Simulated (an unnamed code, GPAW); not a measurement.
**2H-TaSeTe bilayer, 2H (AA'): simulated STM images**

Aim: Tersoff-Hamann images of 2H-TaSeTe bilayer, 2H (AA') at several biases.

Program: GPAW 26.7.0 and the unnamed code. Level of theory: unnamed-code plane waves; layer without images along its normal, relaxation of atoms and in-plane cell, with D3(BJ) dispersion, in the first sound run; inputs show where later runs differ. Results are calculated unless marked as measured.

**1. The structure**

The cell holds 6 atoms: 2 Te, 2 Ta and 2 Se. Cell: a = 3.722 Å, b = 3.722 Å, c = 24.615 Å, α = 90.0°, β = 90.0°, γ = 120.0°. Regions: layer 1: 2H-TaSeTe, 3 atoms (1 Te, 1 Ta and 1 Se); layer 2: 2H-TaSeTe, 3 atoms (1 Te, 1 Ta and 1 Se). Vacuum lies along c.

**2. Relaxation**

The atoms are relaxed first, since the surface dipole, and with it the work function, follows the positions of the outer layers.

input.yaml reads:

```yaml
crystal:
  lattice:
    - [3.72226, 0.0, 0.0]
    - [-1.86113, 3.2235717195, 0.0]
    - [0.0, 0.0, 24.6148837049]
  atoms:
    - { symbol: Te, position: [0.3333333333, 0.6666666667, 0.284380787] }
    - { symbol: Ta, position: [0.0, 0.0, 0.3652914175], spin: 1.0 }
    - { symbol: Se, position: [0.3333333333, 0.6666666667, 0.4349986772] }
    - { symbol: Te, position: [0.0, 0.0, 0.5650013228] }
    - { symbol: Ta, position: [0.3333333333, 0.6666666667, 0.6459119532], spin: 1.0 }
    - { symbol: Se, position: [0.0, 0.0, 0.715619213] }
  periodic: [true, true, false]
magnetization:
  spin_polarized: true
kpoints:
  mp_grid: { grid: [9, 9, 1] }
hamiltonian:
  xc: pbe
  dispersion: d3bj
scf:
  occupations: { method: fermi_dirac, width: 0.05 }
relax:
  f_tol: 0.01
  max_steps: 90
  cell: {}
```

Started as:

```console
$ dft run input.yaml --threads 4 --pin off --max-ram 8192MiB --backend cpu --events-out ev --progress --plain --runs-dir out
```

Numbers of over 12 decimals in the logs are rounded to 6 here.

The log of the run:

```text
Warning: crystal.periodic: the lattice vector that does not repeat stood 0.000° off the slab's normal, 24.615 Å along it as the deck builds it. The run solves the slab on a vector along the normal, 45.030 Å long, with every atom where it was (on the deck's vector they left 14.00 Å outside them, and the widest stretch free of ions among them is 3.20 Å). A fractional position that the run reports is one of the run's ce [...]
crystal.periodic: the lattice vector that does not repeat stood 0.000° off the slab's normal, 24.615 Å along it as the deck builds it. The run solves the slab on a vector along the normal, 45.030 Å long, with every atom where it was (on the deck's vector they left 14.00 Å outside them, and the widest stretch free of ions among them is 3.20 Å). A fractional position that the run reports is one of the run's cell, which [...]
Engine: dft, x86_64-unknown-linux-gnu
Pseudopotentials: kind: paw
Pseudopotential: Te, paw, valence charge 16, recommended cutoff 420 eV (normal), Te.paw
Pseudopotential: Ta, paw, valence charge 13, recommended cutoff 420 eV (normal), Ta.paw
Pseudopotential: Se, paw, valence charge 16, recommended cutoff 420 eV (normal), Se.paw
Functional definition: PBE
  parameter kappa = 0.804
  parameter beta = 0.066725
  exchange = pbe_x(kappa = kappa, mu = beta*pi^2/3)
  correlation = pbe_c(beta = beta)
Crystal: 6 atoms, lattice volume = 540.311 Å³
Basis set: ecut = 420 eV, 10603 PW (Γ), exchange–correlation on 50×50×640 points (8 copies of the dense FFT grid, shifted against one another)
Bands: 56, of which v1, the nominal top of the filled ones, is band 45 counted from 1 (44 counted from 0)
Symmetry: 6 space group operations
Space group: P3m1 (ITA 156), of the structure as read, at distance tolerance 8.1e-5 Å
Magnetic group: BNS 156.49 (UNI 1279), of the structure as read, at distance tolerance 8.1e-5 Å
k-points: 12 of 81 (time reversal used)
Non-local potential: Te, projectors of the file, l = 0: 2, l = 1: 2, l = 2: 2, l = 3: 2
Non-local potential: Ta, projectors of the file, l = 0: 3, l = 1: 2, l = 2: 2, l = 3: 1
Non-local potential: Se, projectors of the file, l = 0: 2, l = 1: 2, l = 2: 3, l = 3: 1
PAW form: soft (Blöchl's): semilocal exchange-correlation on the pseudo side does not see the compensation charge
PAW one-centre angular grid: Te, 590 points (default); XC on 64 Gauss nodes
PAW one-centre angular grid: Ta, 590 points (default); XC on 64 Gauss nodes
PAW one-centre angular grid: Se, 590 points (default); XC on 64 Gauss nodes
Initial density: superposition of atomic densities (neutral atoms: chi_scale 0, normalization atom)
Starting moments: Σ|m| = 2 μB on 2 of 6 sites
Initial wavefunctions: pseudopotential atomic-orbital guess
Functional: x = pbe(κ = 0.804, μ = 0.219515), c = pbe(β = 0.066725)
iter 1 solved again at ethr=3.02e-3 eV; its pass at ethr=3.10e-3 eV (dr2=2.72e0 eV) is discarded
SCF iter   1: F=—  HF=-44767.963857 eV  |F-HF|=—  |Δ(HF+E_count)|=         —  Δρ=9.81e-3 (↑9.81e-3 ↓8.32e-3)  dr2=2.75e0  dr2_m=4.21e-2  M=1.437 μB ∫|m|=1.708 μB  β_m=0.30  ethr=3.02e-3  ⟨swp⟩=1.7  Hψ=9369  notcnv=0
Mixer restart at iter 1: flushing history
preconditioner: auto → LDOS  [metal: Δε(μ)=0.005 eV  Ē_g=7.674 eV  σ=0.050 eV  W_gap=0.02  n_scr=70 (ndim 8)  ℏωp=9.3 eV  f_vac=0.679  D(μ)=2.84/eV (n_scr^D=12)]
spin=Collinear: LDOS preconditioning applied to the charge; magnetization (m = ρ↑ − ρ↓) channel mixes plain (no charge-response kernel on spin).
SCF iter   2: F=—  HF=-44767.511210 eV  |F-HF|=—  |Δ(HF+E_count)|=   4.53e-1  Δρ=6.65e-3 (↑6.65e-3 ↓5.79e-3)  dr2=9.93e-1  dr2_m=2.18e-2  M=1.427 μB ∫|m|=1.681 μB  β_m=0.52  ethr=3.02e-3  ⟨swp⟩=2.8  Hψ=1999  notcnv=0
SCF iter   3: F=—  HF=-44767.355664 eV  |F-HF|=—  |Δ(HF+E_count)|=   1.56e-1  Δρ=1.93e-3 (↑1.75e-3 ↓1.93e-3)  dr2=4.10e-2  dr2_m=2.56e-3  M=1.396 μB ∫|m|=1.590 μB  β_m=0.60  ethr=1.10e-3  ⟨swp⟩=4.4  Hψ=2701  notcnv=0  defer=6
SCF iter   4: F=—  HF=-44767.372442 eV  |F-HF|=—  |Δ(HF+E_count)|=         —  Δρ=9.50e-4 (↑9.50e-4 ↓7.00e-4)  dr2=8.42e-3  dr2_m=2.34e-3  M=1.306 μB ∫|m|=1.432 μB  β_m=0.60  ethr=4.55e-5  ⟨swp⟩=2.8  Hψ=2476  notcnv=0  defer=59
SCF iter   5: F=—  HF=-44767.373967 eV  |F-HF|=—  |Δ(HF+E_count)|=   1.53e-3  Δρ=3.59e-4 (↑3.48e-4 ↓3.59e-4)  dr2=5.27e-4  dr2_m=5.13e-4  M=1.298 μB ∫|m|=1.403 μB  β_m=0.75  ethr=9.36e-6  ⟨swp⟩=2.8  Hψ=2221  notcnv=0  defer=60
SCF iter   6: F=—  HF=-44767.374627 eV  |F-HF|=—  |Δ(HF+E_count)|=   6.60e-4  Δρ=1.56e-4 (↑1.56e-4 ↓1.44e-4)  dr2=2.93e-4  dr2_m=1.00e-4  M=1.281 μB ∫|m|=1.369 μB  β_m=0.77  ethr=5.86e-7  ⟨swp⟩=3.5  Hψ=2941  notcnv=0  defer=60
SCF iter   7: F=—  HF=-44767.374687 eV  |F-HF|=—  |Δ(HF+E_count)|=   5.97e-5  Δρ=7.54e-5 (↑6.91e-5 ↓7.54e-5)  dr2=2.81e-5  dr2_m=2.44e-5  M=1.270 μB ∫|m|=1.350 μB  β_m=0.88  ethr=3.25e-7  ⟨swp⟩=2.7  Hψ=2231  notcnv=0  defer=60
SCF iter   8: F=—  HF=-44767.374727 eV  |F-HF|=—  |Δ(HF+E_count)|=   4.05e-5  Δρ=3.60e-5 (↑2.97e-5 ↓3.60e-5)  dr2=6.07e-6  dr2_m=4.96e-6  M=1.259 μB ∫|m|=1.334 μB  β_m=0.94  ethr=3.12e-8  ⟨swp⟩=3.0  Hψ=2747  notcnv=0  defer=60
SCF iter   9: F=—  HF=-44767.868965 eV  |F-HF|=—  |Δ(HF+E_count)|=         —  Δρ=7.89e-3 (↑7.74e-3 ↓7.89e-3)  dr2=8.27e-3  dr2_m=3.02e-1  M=-0.100 μB ∫|m|=1.486 μB  β_m=1.00  ethr=6.74e-9  ⟨swp⟩=3.3  Hψ=2921  notcnv=0  defer=60
Mixer restart at iter 9: flushing history
SCF iter  10: F=—  HF=-44767.379220 eV  |F-HF|=—  |Δ(HF+E_count)|=   4.90e-1  Δρ=1.69e-3 (↑1.31e-3 ↓1.69e-3)  dr2=3.71e-2  dr2_m=1.10e-2  M=0.045 μB ∫|m|=1.273 μB  β_m=0.94  ethr=5.56e-5  ⟨swp⟩=3.7  Hψ=2904  notcnv=0  defer=62
SCF iter  11: F=—  HF=-44767.373900 eV  |F-HF|=—  |Δ(HF+E_count)|=   5.32e-3  Δρ=2.32e-4 (↑2.32e-4 ↓1.70e-4)  dr2=1.04e-3  dr2_m=1.49e-4  M=0.023 μB ∫|m|=1.276 μB  β_m=0.96  ethr=4.13e-5  ⟨swp⟩=2.3  Hψ=1825  notcnv=0  defer=61
SCF iter  12: F=—  HF=-44767.374238 eV  |F-HF|=—  |Δ(HF+E_count)|=   3.38e-4  Δρ=1.20e-4 (↑1.07e-4 ↓1.20e-4)  dr2=7.66e-4  dr2_m=2.65e-5  M=0.010 μB ∫|m|=1.286 μB  β_m=0.80  ethr=1.16e-6  ⟨swp⟩=3.1  Hψ=2702  notcnv=0  defer=61
SCF iter  13: F=—  HF=-44767.374194 eV  |F-HF|=—  |Δ(HF+E_count)|=   4.42e-5  Δρ=6.76e-5 (↑5.91e-5 ↓6.76e-5)  dr2=5.47e-5  dr2_m=1.79e-5  M=0.005 μB ∫|m|=1.290 μB  β_m=0.87  ethr=8.52e-7  ⟨swp⟩=3.0  Hψ=2284  notcnv=0  defer=61
SCF iter  14: F=—  HF=-44767.374258 eV  |F-HF|=—  |Δ(HF+E_count)|=   6.37e-5  Δρ=4.39e-5 (↑3.84e-5 ↓4.39e-5)  dr2=2.67e-5  dr2_m=7.16e-6  M=-0.003 μB ∫|m|=1.299 μB  β_m=0.84  ethr=6.08e-8  ⟨swp⟩=3.1  Hψ=2640  notcnv=0  defer=61
[...]
relax step   5: F+E_penalty+E_count = -44768.34632508 eV  Δ(F+E_penalty+E_count) = -6.202e-3 eV  max|allowed force component| = 2.668e-2 eV/Å  Δτ_max = 0.0532 Å  P = +0.121 N/m  Ω = 487.361 Å³  energy of the carried Pulay correction = +2.583e-3 eV  fix = [c, alpha, beta]  reactions: c +0.000 N/m  (21 SCF iters, accepted)
[...]
relax step   6: F+E_penalty+E_count = -44768.34642514 eV  Δ(F+E_penalty+E_count) = -1.001e-4 eV  max|allowed force component| = 1.047e-2 eV/Å  Δτ_max = 0.0100 Å  P = -0.054 N/m  Ω = 488.120 Å³  energy of the carried Pulay correction = +2.544e-3 eV  fix = [c, alpha, beta]  reactions: c -0.000 N/m  (13 SCF iters, dr2 threshold 4.45e-8 eV, accepted)
[...]
relax step   7: F+E_penalty+E_count = -44768.34644556 eV  Δ(F+E_penalty+E_count) = -2.042e-5 eV  max|allowed force component| = 1.015e-3 eV/Å  Δτ_max = 0.0008 Å  P = +0.004 N/m  Ω = 487.921 Å³  energy of the carried Pulay correction = +2.554e-3 eV  fix = [c, alpha, beta]  reactions: c +0.000 N/m  (6 SCF iters, dr2 threshold 6.85e-9 eV, accepted)
Basis set: ecut = 420 eV, 9445 PW (Γ), exchange–correlation on 48×48×640 points (8 copies of the dense FFT grid, shifted against one another)
Initial wavefunctions: pseudopotential atomic-orbital guess (no wavefunctions were taken with the density)
iter 1 solved again at ethr=3.37e-7 eV; its pass at ethr=3.10e-3 eV (dr2=3.03e-4 eV) is discarded
SCF iter   1: F=—  HF=-44768.344267 eV  |F-HF|=—  |Δ(HF+E_count)|=         —  Δρ=2.54e-5 (↑2.54e-5 ↓2.53e-5)  dr2=1.57e-6  dr2_m=2.11e-9  M=0.128 μB ∫|m|=0.433 μB  β_m=0.65  ethr=3.37e-7  ⟨swp⟩=6.5  Hψ=13831  notcnv=0
spin=Collinear: LDOS preconditioning applied to the charge; magnetization (m = ρ↑ − ρ↓) channel mixes plain (no charge-response kernel on spin).
SCF iter   2: F=—  HF=-44768.344367 eV  |F-HF|=—  |Δ(HF+E_count)|=   1.00e-4  Δρ=8.94e-6 (↑8.94e-6 ↓8.91e-6)  dr2=3.16e-7  dr2_m=3.72e-10  M=0.128 μB ∫|m|=0.433 μB  β_m=0.52  ethr=1.74e-9  ⟨swp⟩=4.0  Hψ=3398  notcnv=0
SCF iter   3: F=—  HF=-44768.344368 eV  |F-HF|=—  |Δ(HF+E_count)|=   3.53e-7  Δρ=3.51e-6 (↑3.51e-6 ↓3.49e-6)  dr2=3.35e-8  dr2_m=1.47e-10  M=0.128 μB ∫|m|=0.433 μB  β_m=0.60  ethr=3.51e-10  ⟨swp⟩=2.7  Hψ=2605  notcnv=0
SCF iter   4: F=—  HF=-44768.344368 eV  |F-HF|=—  |Δ(HF+E_count)|=   1.01e-7  Δρ=4.72e-7 (↑4.60e-7 ↓4.72e-7)  dr2=1.48e-9  dr2_m=7.75e-11  M=0.128 μB ∫|m|=0.433 μB  β_m=0.65  ethr=3.73e-11  ⟨swp⟩=3.2  Hψ=2718  notcnv=0
SCF iter   5: F=—  HF=-44768.344368 eV  |F-HF|=—  |Δ(HF+E_count)|=   6.20e-9  Δρ=1.52e-7 (↑1.46e-7 ↓1.52e-7)  dr2=2.97e-10  dr2_m=5.45e-11  M=0.128 μB ∫|m|=0.433 μB  β_m=0.68  ethr=1.65e-12  ⟨swp⟩=3.1  Hψ=2901  notcnv=0
SCF iter   6: F=—  HF=-44768.344368 eV  |F-HF|=—  |Δ(HF+E_count)|=   1.90e-9  Δρ=1.02e-7 (↑1.02e-7 ↓9.67e-8)  dr2=8.36e-11  dr2_m=4.20e-11  M=0.128 μB ∫|m|=0.433 μB  β_m=0.84  ethr=1.00e-12  ⟨swp⟩=2.2  Hψ=1731  notcnv=0
SCF iter   7: F=—  HF=-44768.344368 eV  |F-HF|=—  |Δ(HF+E_count)|=  7.35e-10  Δρ=8.41e-8 (↑8.41e-8 ↓8.02e-8)  dr2=1.10e-10  dr2_m=2.91e-11  M=0.128 μB ∫|m|=0.433 μB  β_m=0.92  ethr=1.00e-12  ⟨swp⟩=2.0  Hψ=1672  notcnv=0
SCF iter   8: F=—  HF=-44768.344368 eV  |F-HF|=—  |Δ(HF+E_count)|=  3.64e-11  Δρ=6.29e-8 (↑6.02e-8 ↓6.29e-8)  dr2=5.80e-11  dr2_m=1.60e-11  M=0.128 μB ∫|m|=0.433 μB  β_m=0.96  ethr=1.00e-12  ⟨swp⟩=2.5  Hψ=1740  notcnv=0
SCF iter   9: F=-44768.344368 eV  HF=-44768.344368 eV  |F-HF|=5.17e-10  |Δ(HF+E_count)|=  6.55e-11  Δρ=2.43e-8 (↑2.11e-8 ↓2.43e-8)  dr2=8.06e-12  dr2_m=1.15e-12  M=0.128 μB ∫|m|=0.433 μB  ethr=1.00e-12  ⟨swp⟩=7.7  Hψ=8394  notcnv=0
the starting moments were not kept: 1 of 2 ended reversed and 1 kept their direction, counting a site from 0.1 of the cell's largest site moment. The largest reversed, site 1 (counted from 0, in the order of the report's site_moments_mub), started with +1.0 μB and closes at -6.7e-2 μB in its sphere. The net magnetisation is 1.2e-1 μB in size, at most 0.1 of the 2 μB that the starting moments add up to as vectors.
SCF 8 converged in 9 iterations: F = -44768.344368 eV  dr2 = 8.06e-12
relax step   8: F+E_penalty+E_count = -44768.34436780 eV  Δ(F+E_penalty+E_count) = +2.078e-3 eV  max|allowed force component| = 1.314e-3 eV/Å  Δτ_max = 0.0000 Å  P = -0.011 N/m  Ω = 487.921 Å³  fix = [c, alpha, beta]  reactions: c -0.000 N/m  stress off target by 1.06e-2 N/m on what of the cell is left free  SCF on the basis re-selected at this cell (its energy is not comparable with the rows above)  (9 SCF iters)
basis re-selected at this cell: Δ(F+E_penalty+E_count) = +2.078e-3 eV, ΔP = -0.015 N/m vs the last step (what re-selecting the basis moved, of the pressure what is left beyond the Pulay correction that the steps carried, after the strain that the cell walked since its last selection, with what the two solves' SCF thresholds leave and, on support functions, any second-order correction that the steps lacked; it is no measure of the basis error at this ecutwfc). The dense FFT grid was sized anew with the basis: this SCF ran on 24×24×320 points, the steps before it on 25×25×320, so part of this shift can come from that change (see relax.cell in the input reference). [rest of the remark cut]
SCF converged after 9 iterations
Magnetization: 0.1280 μB (45.0640 up, 44.9360 down)
Absolute magnetization: 0.4325 μB (∫|ρ↑−ρ↓|, with the PAW one-centre terms)
Spin contamination: 0.0828 ħ² per cell (⟨S²⟩ above its minimum at these occupations)
Per-site moments (μB) at R_I (Å): [(-0.0061016, 1.154872), (-0.066634, 1.069697), (-0.00812332, 1.069697), (0.010006, 1.154324), (0.124569, 1.070901), (0.016474, 1.070901)]
Free energy (F): -44768.344368 eV
Harris-Foulkes:  -44768.344368 eV  (|F-HF|=5.17e-10)
Internal energy: -44768.292321 eV  (E = F + TS)
E sigma→0 (E₀):  -44768.318344 eV
Entropy (-TS):   -0.052047 eV (-8.675 meV/atom)
Fermi energy:    -5.004389 eV
--- Per-component energies (eV) ---
  E_band       = -2977.490161
  E_kinetic    = 1333.049125
  E_local      = -485483.509376  (includes V_loc(G=0)·N_el)
  E_nonlocal   = -1783.098185
  E_hartree    = 242159.886869
  E_xc         = -895.476909
  E_vxc        = -814.866487  (∫ρ·V_xc dr)
  E_paw        = -29940.999863  (= ΣΔE_a)
  E_vpaw       = -548.837409  (= ΣTr[D̂ρ^β])
  E_aug_tail   = -0.001185  (compensation charges beyond the density's cutoff)
  E_ewald      = 229844.323638
  E_disp       = -2.466435  (pairwise vdW)
  E_smearing   = -0.052047  (= −TS)
  E_closure    = -0.000000  (closes the sum)
  Σ components = -44768.344368   (vs F -44768.344368, Δ=0.00e0)
--- Forces (eV/Å), atoms counted from 1 ---
  atom   1  Te     0.00000000    -0.00000000    -0.00089816
  atom   2  Ta     0.00000000    -0.00000000     0.00010966
  atom   3  Se     0.00000000    -0.00000000     0.00077871
  atom   4  Te    -0.00000000     0.00000000    -0.00131407
  atom   5  Ta     0.00000000     0.00000000     0.00041314
  atom   6  Se    -0.00000000     0.00000000     0.00090998
  max |Σ_I F_I| component: 7.49e-7 eV/Å
--- 2D stress c σ (N/m, compression-positive) ---
       -0.010649      -0.000000       0.000000
       -0.000000      -0.010649      -0.000000
        0.000000      -0.000000      -0.000000
  P = ½ c Tr σ = -0.0106 N/m
--- Relaxed structure (7 steps of the walk, 6 accepted, 1 SCFs on fresh bases) ---
  F+E_penalty+E_count = -44768.34436780 eV   max|allowed force component| = 1.314e-3 eV/Å   (the final SCF, on the basis selected at the relaxed cell)
  cell:  # Å, volume = 487.9212 Å³
    - [3.537200, -1.3697168563479305e-17, 0]
    - [-1.768600, 3.063305, 0]
    - [0, 0, 45.029767]
  atoms:
    - { symbol: Te, position: [0.333333, 0.666667, 0.160824] }
    - { symbol: Ta, position: [-1.8503717076008884e-17, -2.775557561562891e-17, 0.203354] }
    - { symbol: Se, position: [0.333333, 0.666667, 0.238845] }
    - { symbol: Te, position: [-1.8503717076008887e-17, -2.775557561562892e-17, 0.307480] }
    - { symbol: Ta, position: [0.333333, 0.666667, 0.349967] }
    - { symbol: Se, position: [-1.8503717076008887e-17, -2.775557561562892e-17, 0.385563] }
```

Wall time 3.9 min (4 threads of Intel Xeon Platinum 8488C (Sapphire Rapids), shared host); peak memory 1.6 GiB.

Relaxation path:

```csv
step,energy less that of the first step (eV),largest force component (eV/Å),volume (Å³)
1,0.0000,1.8272,540.31
2,-0.7302,0.7721,518.91
3,-0.9654,0.2011,485.00
4,-0.9547,0.1940,488.55
5,-0.9716,0.0267,487.36
6,-0.9717,0.0105,488.12
7,-0.9717,0.0010,487.92
8*,-0.9696,0.0013,487.92
```

Relaxation steps marked * repeat the geometry before them on a plane-wave basis chosen anew for their cell, so energy and pressure can jump there. Relaxation step 4 was tried and not accepted.

The run keeps the 6 symmetry operations that it works with, so distortions that break them were not tested.

```csv
cell as run,before,after,change
a (Å),3.722,3.537,-5.0 %
b (Å),3.722,3.537,-5.0 %
```

The atoms that moved most (Å, along periodic axes as changes of fractional coordinates times the final cell, across vacuum about the mean position):

| atom | dx | dy | dz | length |
| --- | --- | --- | --- | --- |
| Se6 | 0.000 | 0.000 | -0.253 | 0.253 |
| Te1 | 0.000 | 0.000 | 0.242 | 0.242 |
| Ta2 | 0.000 | 0.000 | 0.165 | 0.165 |
| Ta5 | 0.000 | 0.000 | -0.140 | 0.140 |
| Te4 | 0.000 | 0.000 | -0.062 | 0.062 |
| Se3 | 0.000 | 0.000 | 0.048 | 0.048 |

The relaxed structure:

```xyz
6
Lattice="3.5372 0.0000 0.0000 -1.7686 3.0633 0.0000 0.0000 0.0000 45.0298" Properties=species:S:1:pos:R:3
Te    0.0000    2.0422    7.2418
Ta    0.0000    0.0000    9.1570
Se    0.0000    2.0422   10.7551
Te    0.0000    0.0000   13.8458
Ta    0.0000    2.0422   15.7589
Se    0.0000    0.0000   17.3618
```

This step gave:

```yaml
free_energy: -44768.3444 eV
smearing_term_ts: 0.05205 eV
magnetization: 0.1280 μB
absolute_magnetization: 0.4325 μB
site_moments: -0.006102, -0.06663, -0.008123, 0.01001, 0.1246, 0.01647 μB
symmetry_operations: 6
```

Site moment by atom:

| atom | site moment (μB) |
| --- | --- |
| Te1 | -0.006 |
| Ta2 | -0.067 |
| Se3 | -0.008 |
| Te4 | 0.010 |
| Ta5 | 0.125 |
| Se6 | 0.016 |

The relaxation lowered the energy of the cell by 0.970 eV.

(Continued in part 2 of 3.)

[Logs are printed without paths, hosts, clocks, repeated set-up lines and the standing remarks that a program may print on its own settings, such as how far it seeks lower states.]

[Hosts, paths, dates, database ids (printed as entryN), source tags and the programs' standing remarks are cut or masked in the printed files.]
